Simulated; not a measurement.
# linear Cu chain: one bond drawn out

Wanted: the passage from contact to tunnelling in a linear Cu chain.

Calculated with an electronic-structure code; DFT PBE, plane waves, PAW; relaxation of a chain's period, in the first sound run; inputs show where later runs differ.

## Step 1: Starting point

The cell holds 1 atom: 1 Cu. Its edges and angles: a = 7.500 Å, b = 7.500 Å, c = 2.455 Å, α = 90.0°, β = 90.0°, γ = 90.0°. Vacuum lies along a and b. The structure's axis is c.

## Step 2: Relaxation of atoms and period

Band widths follow the bond lengths, so the chain is relaxed first. The atoms and the third cell vector are free; the box across stays fixed as vacuum. Moments are seeded so that a magnetic state can form if it lies lower. A Fermi-Dirac smearing is set since the result may be a metal. The pressure printed is a third of the stress's trace over the whole box, vacuum included; only the stress along the axis is relaxed.

File input.yaml:

```yaml
crystal:
  lattice:
    - [7.5, 0.0, 0.0]
    - [0.0, 7.5, 0.0]
    - [0.0, 0.0, 2.4552]
  atoms:
    - { symbol: Cu, position: [0.5, 0.5, 0.0], spin: 0.5 }
magnetization:
  spin_polarized: true
kpoints:
  mp_grid: { grid: [1, 1, 33] }
scf:
  occupations: { method: fermi_dirac, width: 0.05 }
hamiltonian:
  xc: pbe
relax:
  cell: { fix: [a, b, alpha, beta, gamma] }
  max_steps: 60
```

The run is started by

```sh
$ dft run input.yaml --threads 4 --pin off --max-ram 8192MiB --backend cpu --events-out ev --progress --plain --runs-dir out
```

Numbers of over 12 decimals in the logs are rounded to 6 here.

The program printed:

```text
Engine: dft, x86_64-unknown-linux-gnu
Pseudopotentials: kind: paw
Pseudopotential: Cu, paw, valence charge 19, recommended cutoff 420 eV (normal), Cu.paw
Functional definition: PBE
  parameter kappa = 0.804
  parameter beta = 0.066725
  exchange = pbe_x(kappa = kappa, mu = beta*pi^2/3)
  correlation = pbe_c(beta = beta)
Crystal: 1 atoms, lattice volume = 138.105 Å³
Basis set: ecut = 420 eV, 2681 PW (Γ), exchange–correlation on 108×108×36 points (8 copies of the dense FFT grid, shifted against one another)
Bands: 14, of which v1, the nominal top of the filled ones, is band 10 counted from 1 (9 counted from 0)
Symmetry: 16 space group operations
Space group: P4/mmm (ITA 123), of the structure as read, at distance tolerance 5.2e-5 Å
Magnetic group: BNS 123.339 (UNI 999), of the structure as read, at distance tolerance 5.2e-5 Å
k-points: 17 of 33
Non-local potential: Cu, projectors of the file, l = 0: 3, l = 1: 2, l = 2: 3, l = 3: 1
PAW form: soft (Blöchl's): semilocal exchange-correlation on the pseudo side does not see the compensation charge
PAW one-centre angular grid: Cu, 590 points (default); XC on 64 Gauss nodes
Initial density: superposition of atomic densities (neutral atoms: chi_scale 0, normalization atom)
Starting moments: Σ|m| = 0.5 μB on 1 of 1 site
Initial wavefunctions: pseudopotential atomic-orbital guess
Functional: x = pbe(κ = 0.804, μ = 0.219515), c = pbe(β = 0.066725)
SCF iter   1: F=—  HF=-6623.284116 eV  |F-HF|=—  |Δ(HF+E_count)|=         —  Δρ=2.79e-2 (↑2.79e-2 ↓1.60e-2)  dr2=1.61e0  dr2_m=6.60e-2  M=0.288 μB ∫|m|=0.318 μB  β_m=0.30  ethr=3.10e-3  ⟨swp⟩=4.9  Hψ=2681  notcnv=0
preconditioner: auto → LDOS  [metal: Δε(μ)=0.035 eV  Ē_g=5.964 eV  σ=0.050 eV  W_gap=0.17  n_scr=20 (ndim 8)  ℏωp=10.5 eV  f_vac=0.741  D(μ)=2.49/eV (n_scr^D=12)]
spin=Collinear: LDOS preconditioning applied to the charge; magnetization (m = ρ↑ − ρ↓) channel mixes plain (no charge-response kernel on spin).
SCF iter   2: F=—  HF=-6623.107944 eV  |F-HF|=—  |Δ(HF+E_count)|=   1.76e-1  Δρ=1.58e-2 (↑1.58e-2 ↓7.00e-3)  dr2=1.21e-1  dr2_m=1.52e-1  M=0.153 μB ∫|m|=0.179 μB  β_m=0.30  ethr=3.10e-3  ⟨swp⟩=2.2  Hψ=1064  notcnv=0  defer=6
SCF iter   3: F=—  HF=-6623.110917 eV  |F-HF|=—  |Δ(HF+E_count)|=   2.97e-3  Δρ=1.20e-2 (↑1.20e-2 ↓5.46e-3)  dr2=6.50e-2  dr2_m=9.14e-2  M=0.143 μB ∫|m|=0.160 μB  β_m=0.30  ethr=6.35e-4  ⟨swp⟩=1.0  Hψ=470  notcnv=0  defer=6
SCF iter   4: F=—  HF=-6623.115981 eV  |F-HF|=—  |Δ(HF+E_count)|=   5.06e-3  Δρ=8.48e-3 (↑7.76e-3 ↓8.48e-3)  dr2=2.35e-3  dr2_m=8.29e-2  M=0.103 μB ∫|m|=0.112 μB  β_m=0.30  ethr=3.42e-4  ⟨swp⟩=2.0  Hψ=612  notcnv=0  defer=6
SCF iter   5: F=—  HF=-6623.129216 eV  |F-HF|=—  |Δ(HF+E_count)|=   1.32e-2  Δρ=6.92e-3 (↑6.05e-3 ↓6.92e-3)  dr2=7.07e-4  dr2_m=5.32e-2  M=0.085 μB ∫|m|=0.095 μB  β_m=0.30  ethr=1.24e-5  ⟨swp⟩=2.0  Hψ=804  notcnv=0  defer=6
SCF iter   6: F=—  HF=-6623.132487 eV  |F-HF|=—  |Δ(HF+E_count)|=   3.27e-3  Δρ=5.75e-3 (↑4.52e-3 ↓5.75e-3)  dr2=1.50e-3  dr2_m=3.33e-2  M=0.073 μB ∫|m|=0.082 μB  β_m=0.30  ethr=3.72e-6  ⟨swp⟩=2.4  Hψ=751  notcnv=0  defer=6
SCF iter   7: F=—  HF=-6623.134502 eV  |F-HF|=—  |Δ(HF+E_count)|=   2.01e-3  Δρ=4.21e-3 (↑4.21e-3 ↓2.30e-3)  dr2=3.55e-3  dr2_m=1.33e-2  M=0.084 μB ∫|m|=0.090 μB  β_m=0.30  ethr=3.72e-6  ⟨swp⟩=2.5  Hψ=872  notcnv=0  defer=6
SCF iter   8: F=—  HF=-6623.135036 eV  |F-HF|=—  |Δ(HF+E_count)|=   5.34e-4  Δρ=3.50e-3 (↑2.84e-3 ↓3.50e-3)  dr2=4.23e-4  dr2_m=1.27e-2  M=0.063 μB ∫|m|=0.071 μB  β_m=0.30  ethr=3.72e-6  ⟨swp⟩=2.0  Hψ=770  notcnv=0  defer=6
SCF iter   9: F=—  HF=-6623.135698 eV  |F-HF|=—  |Δ(HF+E_count)|=   6.61e-4  Δρ=2.70e-3 (↑2.25e-3 ↓2.70e-3)  dr2=1.95e-4  dr2_m=7.78e-3  M=0.058 μB ∫|m|=0.065 μB  β_m=0.30  ethr=2.23e-6  ⟨swp⟩=1.5  Hψ=593  notcnv=0  defer=6
Mixer restart at iter 9: flushing history
spin-set hold released at iteration 9 (site moments contracting): the magnetisation degrees of freedom join the quasi-Newton model from the next iteration; the mixer history was flushed
SCF iter  10: F=—  HF=-6623.136120 eV  |F-HF|=—  |Δ(HF+E_count)|=   4.23e-4  Δρ=2.16e-3 (↑1.82e-3 ↓2.16e-3)  dr2=1.30e-4  dr2_m=5.00e-3  M=0.053 μB ∫|m|=0.060 μB  β_m=0.53  ethr=1.03e-6  ⟨swp⟩=1.9  Hψ=649  notcnv=0  defer=6
SCF iter  11: F=—  HF=-6623.136973 eV  |F-HF|=—  |Δ(HF+E_count)|=   8.52e-4  Δρ=9.40e-4 (↑4.63e-4 ↓9.40e-4)  dr2=2.26e-4  dr2_m=6.21e-4  M=0.030 μB ∫|m|=0.034 μB  β_m=0.58  ethr=6.82e-7  ⟨swp⟩=2.1  Hψ=873  notcnv=0  defer=6
SCF iter  12: F=—  HF=-6623.137058 eV  |F-HF|=—  |Δ(HF+E_count)|=   8.56e-5  Δρ=3.59e-4 (↑3.59e-4 ↓2.49e-4)  dr2=1.13e-5  dr2_m=1.15e-4  M=0.021 μB ∫|m|=0.023 μB  β_m=0.76  ethr=6.82e-7  ⟨swp⟩=1.6  Hψ=593  notcnv=0  defer=6
SCF iter  13: F=—  HF=-6623.137137 eV  |F-HF|=—  |Δ(HF+E_count)|=   7.85e-5  Δρ=1.85e-4 (↑1.85e-4 ↓1.47e-4)  dr2=1.26e-6  dr2_m=3.48e-5  M=0.013 μB ∫|m|=0.014 μB  β_m=0.88  ethr=5.94e-8  ⟨swp⟩=2.0  Hψ=878  notcnv=0  defer=6
SCF iter  14: F=—  HF=-6623.137161 eV  |F-HF|=—  |Δ(HF+E_count)|=   2.39e-5  Δρ=1.68e-4 (↑1.68e-4 ↓8.82e-5)  dr2=5.78e-5  dr2_m=2.18e-6  M=0.004 μB ∫|m|=0.004 μB  β_m=0.88  ethr=6.64e-9  ⟨swp⟩=2.6  Hψ=990  notcnv=0  defer=6
SCF iter  15: F=—  HF=-6623.137155 eV  |F-HF|=—  |Δ(HF+E_count)|=   5.93e-6  Δρ=4.66e-5 (↑4.66e-5 ↓1.70e-5)  dr2=9.22e-7  dr2_m=1.27e-6  M=0.002 μB ∫|m|=0.002 μB  β_m=0.94  ethr=6.64e-9  ⟨swp⟩=2.0  Hψ=821  notcnv=0  defer=6
SCF iter  16: F=—  HF=-6623.137155 eV  |F-HF|=—  |Δ(HF+E_count)|=   6.28e-7  Δρ=1.03e-5 (↑1.03e-5 ↓3.99e-6)  dr2=4.06e-8  dr2_m=6.36e-8  M=0.000 μB ∫|m|=0.001 μB  β_m=0.92  ethr=5.26e-10  ⟨swp⟩=2.8  Hψ=1640  notcnv=0
SCF iter  17: F=—  HF=-6623.137155 eV  |F-HF|=—  |Δ(HF+E_count)|=   3.35e-8  Δρ=1.72e-6 (↑1.72e-6 ↓7.23e-7)  dr2=5.08e-9  dr2_m=3.96e-10  M=0.000 μB ∫|m|=0.000 μB  β_m=0.96  ethr=2.14e-10  ⟨swp⟩=3.1  Hψ=1274  notcnv=0
SCF iter  18: F=—  HF=-6623.137155 eV  |F-HF|=—  |Δ(HF+E_count)|=  3.84e-10  Δρ=3.68e-7 (↑8.43e-8 ↓3.68e-7)  dr2=1.61e-10  dr2_m=3.03e-11  M=-0.000 μB ∫|m|=0.000 μB  β_m=0.98  ethr=2.67e-11  ⟨swp⟩=2.5  Hψ=1000  notcnv=0
SCF iter  19: F=-6623.137155 eV  HF=-6623.137155 eV  |F-HF|=1.82e-12  |Δ(HF+E_count)|=  1.09e-11  Δρ=1.75e-8 (↑1.55e-8 ↓1.75e-8)  dr2=7.13e-13  dr2_m=8.37e-14  M=0.000 μB ∫|m|=0.000 μB  ethr=1.00e-12  ⟨swp⟩=2.0  Hψ=916  notcnv=0
[...]
SCF iter  11: F=-6623.189093 eV  HF=-6623.189093 eV  |F-HF|=9.09e-13  |Δ(HF+E_count)|=   5.14e-8  Δρ=1.82e-6 (↑1.82e-6 ↓1.63e-6)  dr2=3.20e-10  dr2_m=3.49e-9  M=0.000 μB ∫|m|=0.000 μB  β_m=0.85  ethr=1.75e-11  ⟨swp⟩=2.1  Hψ=1753  notcnv=0
iter 12 did not close the SCF: its close was put off for a magnetic moment that had not settled (scf_convergence_deferred on its scf_iter line)
SCF iter  12: F=-6623.189093 eV  HF=-6623.189093 eV  |F-HF|=4.55e-12  |Δ(HF+E_count)|=   6.12e-9  Δρ=2.73e-7 (↑2.73e-7 ↓2.19e-7)  dr2=1.04e-11  dr2_m=7.01e-11  M=0.000 μB ∫|m|=0.000 μB  β_m=0.93  ethr=1.68e-12  ⟨swp⟩=1.5  Hψ=1626  notcnv=0
SCF iter  13: F=-6623.189093 eV  HF=-6623.189093 eV  |F-HF|=2.73e-12  |Δ(HF+E_count)|=  1.32e-10  Δρ=2.44e-8 (↑2.44e-8 ↓1.96e-8)  dr2=1.86e-13  dr2_m=5.17e-13  M=0.000 μB ∫|m|=0.000 μB  ethr=1.00e-12  ⟨swp⟩=1.6  Hψ=1436  notcnv=0
the starting moments were not kept: the SCF closed with an absolute magnetisation of 5.6e-6 μB, where they sum to 0.5 μB in size (1 site). That is at most 0.1 of that sum. Measured as dr2_m measures the in/out step, that magnetisation stands 8.5e-11 eV from none, at or under the dr2_threshold of 1.0e-7 eV: it is no larger than a step whose dr2_m would equal this threshold.
SCF 3 converged in 13 iterations: F = -6623.189093 eV  dr2 = 1.86e-13
relax step   3: F+E_penalty+E_count = -6623.18909343 eV  Δ(F+E_penalty+E_count) = -2.382e-2 eV  max|allowed force component| = 0.000e0 eV/Å  Δτ_max = 0.0000 Å  P = +0.039 GPa  Ω = 128.430 Å³  energy of the carried Pulay correction = +8.655e-4 eV  fix = [a, b, alpha, beta, gamma]  reactions: a -0.105, b -0.105 GPa  (13 SCF iters, dr2 threshold 1.00e-7 eV, accepted)
[...]
relax step   4: F+E_penalty+E_count = -6623.19009285 eV  Δ(F+E_penalty+E_count) = -9.994e-4 eV  max|allowed force component| = 0.000e0 eV/Å  Δτ_max = 0.0000 Å  P = -0.069 GPa  Ω = 129.518 Å³  energy of the carried Pulay correction = +7.664e-4 eV  fix = [a, b, alpha, beta, gamma]  reactions: a -0.105, b -0.105 GPa  (11 SCF iters, dr2 threshold 1.00e-7 eV, accepted)
Basis set: ecut = 420 eV, 2527 PW (Γ), exchange–correlation on 108×108×32 points (8 copies of the dense FFT grid, shifted against one another)
Initial wavefunctions: pseudopotential atomic-orbital guess (no wavefunctions were taken with the density)
iter 1 solved again at ethr=1.88e-7 eV; its pass at ethr=3.10e-3 eV (dr2=3.57e-5 eV) is discarded
SCF iter   1: F=—  HF=-6623.189223 eV  |F-HF|=—  |Δ(HF+E_count)|=         —  Δρ=4.41e-5 (↑4.41e-5 ↓4.41e-5)  dr2=1.60e-6  dr2_m=1.14e-12  M=0.000 μB ∫|m|=0.000 μB  β_m=0.30  ethr=1.88e-7  ⟨swp⟩=3.1  Hψ=4012  notcnv=0
preconditioner: auto → Resta (q_TF=auto, 1.981 Å⁻¹)  ε∞=3.4  [insulator: Δε(μ)=0.126 eV  Ē_g=6.977 eV  σ=0.050 eV  W_gap=0.55  n_scr=20 (ndim 8)  ℏωp=10.8 eV  f_vac=0.754  D(μ)=1.69/eV (n_scr^D=8)  ε∞_Penn≈3.4  vacuum switching on, ρ_ref=3.5e-3 e/Å³]
spin=Collinear: Resta preconditioning applied to the charge; magnetization (m = ρ↑ − ρ↓) channel mixes plain (no charge-response kernel on spin).
SCF iter   2: F=—  HF=-6623.189230 eV  |F-HF|=—  |Δ(HF+E_count)|=   6.74e-6  Δρ=5.99e-5 (↑5.99e-5 ↓5.99e-5)  dr2=9.87e-6  dr2_m=1.14e-12  M=0.000 μB ∫|m|=0.000 μB  β_m=0.30  ethr=8.42e-9  ⟨swp⟩=2.0  Hψ=758  notcnv=0
SCF iter   3: F=—  HF=-6623.189230 eV  |F-HF|=—  |Δ(HF+E_count)|=   6.48e-7  Δρ=2.41e-5 (↑2.41e-5 ↓2.41e-5)  dr2=3.98e-7  dr2_m=1.18e-12  M=0.000 μB ∫|m|=0.000 μB  β_m=0.21  ethr=8.42e-9  ⟨swp⟩=2.0  Hψ=666  notcnv=0
SCF iter   4: F=—  HF=-6623.189231 eV  |F-HF|=—  |Δ(HF+E_count)|=   5.90e-7  Δρ=1.16e-5 (↑1.16e-5 ↓1.16e-5)  dr2=9.41e-8  dr2_m=1.08e-12  M=0.000 μB ∫|m|=0.000 μB  β_m=0.68  ethr=2.10e-9  ⟨swp⟩=2.6  Hψ=764  notcnv=0
SCF iter   5: F=—  HF=-6623.189231 eV  |F-HF|=—  |Δ(HF+E_count)|=   2.32e-7  Δρ=3.54e-6 (↑3.49e-6 ↓3.54e-6)  dr2=3.52e-8  dr2_m=9.56e-13  M=0.000 μB ∫|m|=0.000 μB  β_m=0.84  ethr=4.95e-10  ⟨swp⟩=2.2  Hψ=776  notcnv=0
SCF iter   6: F=—  HF=-6623.189231 eV  |F-HF|=—  |Δ(HF+E_count)|=   4.60e-9  Δρ=3.68e-7 (↑3.68e-7 ↓3.23e-7)  dr2=2.99e-10  dr2_m=8.10e-13  M=0.000 μB ∫|m|=0.000 μB  β_m=0.86  ethr=1.85e-10  ⟨swp⟩=2.5  Hψ=672  notcnv=0
SCF iter   7: F=—  HF=-6623.189231 eV  |F-HF|=—  |Δ(HF+E_count)|=   6.45e-8  Δρ=1.11e-7 (↑1.11e-7 ↓6.63e-8)  dr2=2.12e-11  dr2_m=6.98e-13  M=0.000 μB ∫|m|=0.000 μB  β_m=0.93  ethr=1.57e-12  ⟨swp⟩=2.0  Hψ=578  notcnv=0
SCF iter   8: F=-6623.189231 eV  HF=-6623.189231 eV  |F-HF|=9.09e-12  |Δ(HF+E_count)|=  8.19e-12  Δρ=3.19e-8 (↑1.23e-8 ↓3.19e-8)  dr2=4.03e-13  dr2_m=5.69e-13  M=0.000 μB ∫|m|=0.000 μB  ethr=1.00e-12  ⟨swp⟩=4.2  Hψ=1562  notcnv=0
the starting moments were not kept: the SCF closed with an absolute magnetisation of 4.5e-6 μB, where they sum to 0.5 μB in size (1 site). That is at most 0.1 of that sum.
SCF 5 converged in 8 iterations: F = -6623.189231 eV  dr2 = 4.03e-13
relax step   5: F+E_penalty+E_count = -6623.18923095 eV  Δ(F+E_penalty+E_count) = +8.619e-4 eV  max|allowed force component| = 0.000e0 eV/Å  Δτ_max = 0.0000 Å  P = -0.068 GPa  Ω = 129.518 Å³  fix = [a, b, alpha, beta, gamma]  reactions: a -0.103, b -0.103 GPa  stress off target by 1.80e-3 GPa on what of the cell is left free  SCF on the basis re-selected at this cell (its energy is not comparable with the rows above)  (8 SCF iters)
basis re-selected at this cell: Δ(F+E_penalty+E_count) = +8.619e-4 eV, ΔP = +0.001 GPa vs the last step (what re-selecting the basis moved, of the pressure what is left beyond the Pulay correction that the steps carried, after the strain that the cell walked since its last selection, with what the two solves' SCF thresholds leave and, on support functions, any second-order correction that the steps lacked; it is no measure of the basis error at this ecutwfc). The dense FFT grid was sized anew with the basis: this SCF ran on 54×54×16 points, the steps before it on 54×54×18, so part of this shift can come from that change (see relax.cell in the input reference). [rest of the remark cut]
SCF converged after 8 iterations
Magnetization: 0.0000 μB (9.5000 up, 9.5000 down)
Absolute magnetization: 0.0000 μB (∫|ρ↑−ρ↓|, with the PAW one-centre terms)
Spin contamination: 0.0000 ħ² per cell (⟨S²⟩ above its minimum at these occupations)
Per-site moments (μB) at R_I (Å): [(4.3375202194937314e-6, 0.949796)]
Free energy (F): -6623.189231 eV
Harris-Foulkes:  -6623.189231 eV  (|F-HF|=9.09e-12)
Internal energy: -6623.174090 eV  (E = F + TS)
E sigma→0 (E₀):  -6623.181661 eV
Entropy (-TS):   -0.015141 eV (-15.141 meV/atom)
Fermi energy:    -3.260736 eV
--- Per-component energies (eV) ---
  E_band       = -701.859520
  E_kinetic    = 300.085051
  E_local      = -9200.138428  (includes V_loc(G=0)·N_el)
  E_nonlocal   = 401.133049
  E_hartree    = 4189.371772
  E_xc         = -85.896942
  E_vxc        = -110.450813  (∫ρ·V_xc dr)
  E_paw        = -1673.318171  (= ΣΔE_a)
  E_vpaw       = -471.232125  (= ΣTr[D̂ρ^β])
  E_aug_tail   = 0.000271  (compensation charges beyond the density's cutoff)
  E_ewald      = -554.410692
  E_smearing   = -0.015141  (= −TS)
  E_closure    = -0.000000  (closes the sum)
  Σ components = -6623.189231   (vs F -6623.189231, Δ=0.00e0)
--- Forces (eV/Å), atoms counted from 1 ---
  atom   1  Cu     0.00000000    -0.00000000     0.00000000
  max |Σ_I F_I| component: 3.28e-28 eV/Å
--- Stress (GPa, compression-positive) ---
       -0.103188       0.000000       0.000000
        0.000000      -0.103188       0.000000
        0.000000       0.000000       0.001800
  P = ⅓ Tr σ = -0.0682 GPa (-0.682 kbar)
--- Relaxed structure (4 steps of the walk, 4 accepted, 1 SCFs on fresh bases) ---
  F+E_penalty+E_count = -6623.18923095 eV   max|allowed force component| = 0.000e0 eV/Å   (the final SCF, on the basis selected at the relaxed cell)
  cell:  # Å, volume = 129.5176 Å³
    - [7.5, 0.0, 0.0]
    - [0.0, 7.5, 0.0]
    - [0.0, 0.0, 2.302535]
  atoms:
    - { symbol: Cu, position: [0.5, 0.5, 0.0] }
```

Run time: 8.7 s. Hardware: 4 threads of Intel Xeon Platinum 8259CL at 2.50GHz (Skylake/Cascade Lake), shared host; peak memory 0.47 GiB; 30 s of CPU time.

The steps of the relaxation:

```
step  energy less that of the first step (eV)  largest force component (eV/Å)  pressure (GPa)  volume (Å³)
   1                                   0.0000                          0.0000           -0.65       138.10
   2                                  -0.0281                          0.0000           -0.50       135.16
   3                                  -0.0519                          0.0000            0.04       128.43
   4                                  -0.0529                          0.0000           -0.07       129.52
  5*                                  -0.0521                          0.0000           -0.07       129.52
```

Relaxation steps marked * repeat the geometry before them on a plane-wave basis chosen anew for their cell, so energy and pressure can jump there.

```
cell as run  before  after  change
      c (Å)   2.455  2.303  -6.2 %
```

Final coordinates:

```xyz
1
Lattice="7.5000 0.0000 0.0000 0.0000 7.5000 0.0000 0.0000 0.0000 2.3025" Properties=species:S:1:pos:R:3
Cu    3.7500    3.7500    0.0000
```

This step gave:

```yaml
energy_at_zero_smearing: -6623.1817 eV
cell_length_along_the_wire: 2.303 Å
```

The cell's length comes to 2.303 Å with no moment.

(Continued in part 2 of 5.)

[Logs are printed without paths, hosts, clocks, repeated set-up lines and the standing remarks that a program may print on its own settings, such as how far it seeks lower states.]

[Hosts, paths, dates, database ids (printed as entryN), source tags and the programs' standing remarks are cut or masked in the printed files.]
